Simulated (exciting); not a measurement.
# Core excitons at the Al K edge of Al2O3 (Corundum)

Wanted: the near-edge spectrum and the bound core excitons at the Al K edge of Al2O3 (Corundum).

Main program and level: exciting sodium; X-ray absorption, core-level Bethe-Salpeter equation, exchange and statically screened direct term, Tamm-Dancoff, all-electron LAPW+lo PBE.

**1. Starting point**

Symmetry: R-3c, No. 167, trigonal system. The conventional cell has a = 4.760 Å, b = 4.760 Å, c = 12.996 Å, α = 90.00°, β = 90.00°, γ = 120.00°. Nearest to Al lie 6 O at 1.85 to 1.97 Å. O has 4 Al at 1.85 to 1.97 Å nearest. Farther neighbours and most contacts between anions are not listed.

As a file:

```
Al O
1.0
     2.38025    1.37424    4.33187
    -2.38025    1.37424    4.33187
     0.00000   -2.74848    4.33187
Al O
4 6
Direct
  0.85216 0.85216 0.85216
  0.64784 0.64784 0.64784
  0.14784 0.14784 0.14784
  0.35216 0.35216 0.35216
  0.05668 0.75000 0.44332
  0.75000 0.44332 0.05668
  0.44332 0.05668 0.75000
  0.94332 0.25000 0.55668
  0.25000 0.55668 0.94332
  0.55668 0.94332 0.25000
```

Differences between curves are given as r.m.s. difference over r.m.s. height.

**2. The self-consistent potential**

The species files are the program's own, with muffin-tin radii set in the input.

The input, input.xml:

```
<input>
  <title>Al2O3</title>
  <structure speciespath="." autormt="false" epslat="1.0e-5">
    <crystal>
      <basevect>4.4980206073 2.5969334084 8.1860416070</basevect>
      <basevect>-4.4980206073 2.5969334084 8.1860416070</basevect>
      <basevect>0.0000000000 -5.1938668170 8.1860416070</basevect>
    </crystal>
    <species speciesfile="Al.xml" rmt="1.970">
      <atom coord="0.8521600000 0.8521600000 0.8521600000"/>
      <atom coord="0.6478400000 0.6478400000 0.6478400000"/>
      <atom coord="0.1478400000 0.1478400000 0.1478400000"/>
      <atom coord="0.3521600000 0.3521600000 0.3521600000"/>
    </species>
    <species speciesfile="O.xml" rmt="1.429">
      <atom coord="0.0566800000 0.7500000000 0.4433200000"/>
      <atom coord="0.7500000000 0.4433200000 0.0566800000"/>
      <atom coord="0.4433200000 0.0566800000 0.7500000000"/>
      <atom coord="0.9433200000 0.2500000000 0.5566800000"/>
      <atom coord="0.2500000000 0.5566800000 0.9433200000"/>
      <atom coord="0.5566800000 0.9433200000 0.2500000000"/>
    </species>
  </structure>
  <groundstate do="fromscratch" xctype="GGA_PBE" ngridk="3 3 3" rgkmax="6.5" gmaxvr="14" nempty="8" swidth="0.001" maxscl="100" epsengy="1e-5"/>
</input>
```

Started as:

```console
OMP_NUM_THREADS=1 mpirun -n 4 exciting
```

Output:

```text
EXCITING SODIUM started
********************************************************************************
* Ground-state run starting from atomic densities                              *
********************************************************************************
+ Starting initialization                                                      +
 Lattice vectors (cartesian) :
      4.4980206073      2.5969334084      8.1860416070
     -4.4980206073      2.5969334084      8.1860416070
      0.0000000000     -5.1938668170      8.1860416070
 Reciprocal lattice vectors (cartesian) :
      0.6984389197      0.4032438983      0.2558495550
     -0.6984389197      0.4032438983      0.2558495550
      0.0000000000     -0.8064877966      0.2558495550
 Unit cell volume                           :     573.7298584081
 Brillouin zone volume                      :       0.4323467043
 Species :    1 (Al)
     parameters loaded from                 :    Al.xml
     name                                   :    aluminium
     nuclear charge                         :     -13.00000000
     electronic charge                      :      13.00000000
     atomic mass                            :   49184.33493000
     muffin-tin radius                      :       1.97000000
     # of radial points in muffin-tin       :     300
     atomic positions (lattice) :
       1 :   0.00000000  0.00000000  0.00000000
       2 :   0.79568000  0.79568000  0.79568000
       3 :   0.29568000  0.29568000  0.29568000
       4 :   0.50000000  0.50000000  0.50000000
 Species :    2 (O)
     parameters loaded from                 :    O.xml
     name                                   :    oxygen
     nuclear charge                         :      -8.00000000
     electronic charge                      :       8.00000000
     atomic mass                            :   29165.12203000
     muffin-tin radius                      :       1.42900000
     # of radial points in muffin-tin       :     250
     atomic positions (lattice) :
       1 :   0.20452000  0.89784000  0.59116000
       2 :   0.89784000  0.59116000  0.20452000
       3 :   0.59116000  0.20452000  0.89784000
       4 :   0.09116000  0.39784000  0.70452000
       5 :   0.39784000  0.70452000  0.09116000
       6 :   0.70452000  0.09116000  0.39784000
 Total number of atoms per unit cell        :      10
 Spin treatment                             :    spin-unpolarised
 Number of Bravais lattice symmetries       :      12
 Number of crystal symmetries               :      12
 k-point grid                               :       3    3    3
 Total number of k-points                   :       6
 k-point set is reduced with crystal symmetries
 R^MT_min * |G+k|_max (rgkmax)              :       6.50000000
 Species with R^MT_min                      :       2 (O)
 Maximum |G+k| for APW functions            :       4.54863541
 Maximum |G| for potential and density      :      14.00000000
 G-vector grid sizes                        :      45    45    45
 Total number of G-vectors                  :   26569
 Maximum angular momentum used for
     APW functions                          :       8
     computing H and O matrix elements      :       8
     potential and density                  :       8
     inner part of muffin-tin               :       2
 Total nuclear charge                       :    -100.00000000
 Total electronic charge                    :     100.00000000
 Total core charge                          :      28.00000000
 Total valence charge                       :      72.00000000
 Number of empty states                     :       8
 Total number of valence states             :      45
 Maximum Hamiltonian size                   :     981
 Maximum number of plane-waves              :     929
 Total number of local-orbitals             :      52
 Exchange-correlation type                  :      20
     Perdew-Burke-Ernzerhof, Phys. Rev. Lett. 77, 3865 (1996)
     Generalised gradient approximation (GGA)
 Smearing scheme                            :    Gaussian
 Smearing width                             :       0.00100000
 Using multisecant Broyden potential mixing
+ Ending initialization                                                        +
********************************************************************************
* Groundstate module started                                                   *
********************************************************************************
 Output level for this task is set to normal
+ Self-consistent loop started                                                 +
 Density and potential initialised from atomic data
+ SCF iteration number :    1                                                  +
 Total energy                               :     -1435.23877827
 _______________________________________________________________
 Fermi energy                               :         0.26480839
 Kinetic energy                             :      1422.78130624
 Coulomb energy                             :     -2729.92035643
 Exchange energy                            :      -124.40343556
 Correlation energy                         :        -3.69629252
 DOS at Fermi energy (states/Ha/cell)       :         0.00000000
 Electron charges :
     core                                   :        28.00000000
     core leakage                           :         0.00669237
     valence                                :        72.00000000
     interstitial                           :        13.88624191
     charge in muffin-tin spheres :
                  atom     1    Al          :        10.79005990
                  atom     2    Al          :        10.79005990
                  atom     3    Al          :        10.79005990
                  atom     4    Al          :        10.79005990
                  atom     5     O          :         7.15891975
                  atom     6     O          :         7.15891975
                  atom     7     O          :         7.15891975
                  atom     8     O          :         7.15891975
                  atom     9     O          :         7.15891975
                  atom    10     O          :         7.15891975
     total charge in muffin-tins            :        86.11375809
     total charge                           :       100.00000000
 Estimated fundamental gap                  :         0.28928717
        valence-band maximum at    1      0.0000  0.0000  0.0000
     conduction-band minimum at    1      0.0000  0.0000  0.0000
[... further iterations ...]
| Convergence targets achieved. Performing final SCF iteration                 +
 Total energy                               :     -1423.49346367
 _______________________________________________________________
 Fermi energy                               :         0.33606903
 Kinetic energy                             :      1424.60949797
 Coulomb energy                             :     -2721.54882066
 Exchange energy                            :      -122.82164890
 Correlation energy                         :        -3.73249209
 DOS at Fermi energy (states/Ha/cell)       :         0.00000000
 Electron charges :
     core                                   :        28.00000000
     core leakage                           :         0.00632932
     valence                                :        72.00000000
     interstitial                           :        15.59342935
     charge in muffin-tin spheres :
                  atom     1    Al          :        10.99726335
                  atom     2    Al          :        10.99726335
                  atom     3    Al          :        10.99726335
                  atom     4    Al          :        10.99726335
                  atom     5     O          :         6.73625287
                  atom     6     O          :         6.73625287
                  atom     7     O          :         6.73625287
                  atom     8     O          :         6.73625287
                  atom     9     O          :         6.73625287
                  atom    10     O          :         6.73625287
     total charge in muffin-tins            :        84.40657065
     total charge                           :       100.00000000
 Estimated fundamental gap                  :         0.22943317
        valence-band maximum at    1      0.0000  0.0000  0.0000
     conduction-band minimum at    1      0.0000  0.0000  0.0000
+ Self-consistent loop stopped                                                 +
 STATE.OUT is written
********************************************************************************
* Groundstate module stopped                                                   *
********************************************************************************
 Total time spent (seconds)                 :        77.10
| EXCITING SODIUM stopped                                                      =
```

The job ended after 78 s (4 MPI ranks of Arm Neoverse V2, shared host).

The mesh shows a gap of 6.24 eV. Core levels (Dirac, from the valence top):

```
atom  level  energy (eV)
  Al  1s1/2      -1503.3
  Al  2s1/2       -100.4
   O  1s1/2       -503.4
```

**3. A richer basis for the empty states**

Each species file gets more local orbitals, built from u and its energy derivative at 0.15 Ha and u at 0.9 Ha.

input.xml is that of step 2.

The input, SPECIES.xml, added lines:

```
<lo l="L">  <!-- L = 0, 1, 2 -->
  <wf matchingOrder="0" trialEnergy="0.1500" searchE="false"/>
  <wf matchingOrder="1" trialEnergy="0.1500" searchE="false"/>
  <wf matchingOrder="0" trialEnergy="0.9000" searchE="false"/>
</lo>
```

Started as:

```console
OMP_NUM_THREADS=1 mpirun -n 4 exciting
```

Output:

```text
EXCITING SODIUM started
********************************************************************************
* Ground-state run starting from atomic densities                              *
********************************************************************************
+ Starting initialization                                                      +
[... lattice and species ...]
 Spin treatment                             :    spin-unpolarised
 Number of Bravais lattice symmetries       :      12
[...]
valence-band maximum at    1      0.0000  0.0000  0.0000
     conduction-band minimum at    1      0.0000  0.0000  0.0000
+ Self-consistent loop stopped                                                 +
 STATE.OUT is written
********************************************************************************
* Groundstate module stopped                                                   *
********************************************************************************
 Total time spent (seconds)                 :       112.57
| EXCITING SODIUM stopped                                                      =
[key lines of the parts left out:]
Total energy                               :     -1423.49676864
Fermi energy                               :         0.33683316
```

Run time: 1.9 min. Hardware: 4 MPI ranks.

Against the first ground state the total energy moves by -9 meV an atom and the gap by -0.01 eV.

[end of part 1 of 3]

[Banner, clock and machine lines of the logs are left out without a mark of their own.]

[Logs are printed without paths, hosts, clocks, repeated set-up lines and the standing remarks that a program may print on its own settings, such as how far it seeks lower states.]

[Hosts, paths, dates, database ids (printed as entryN), source tags and the programs' standing remarks are cut or masked in the printed files.]
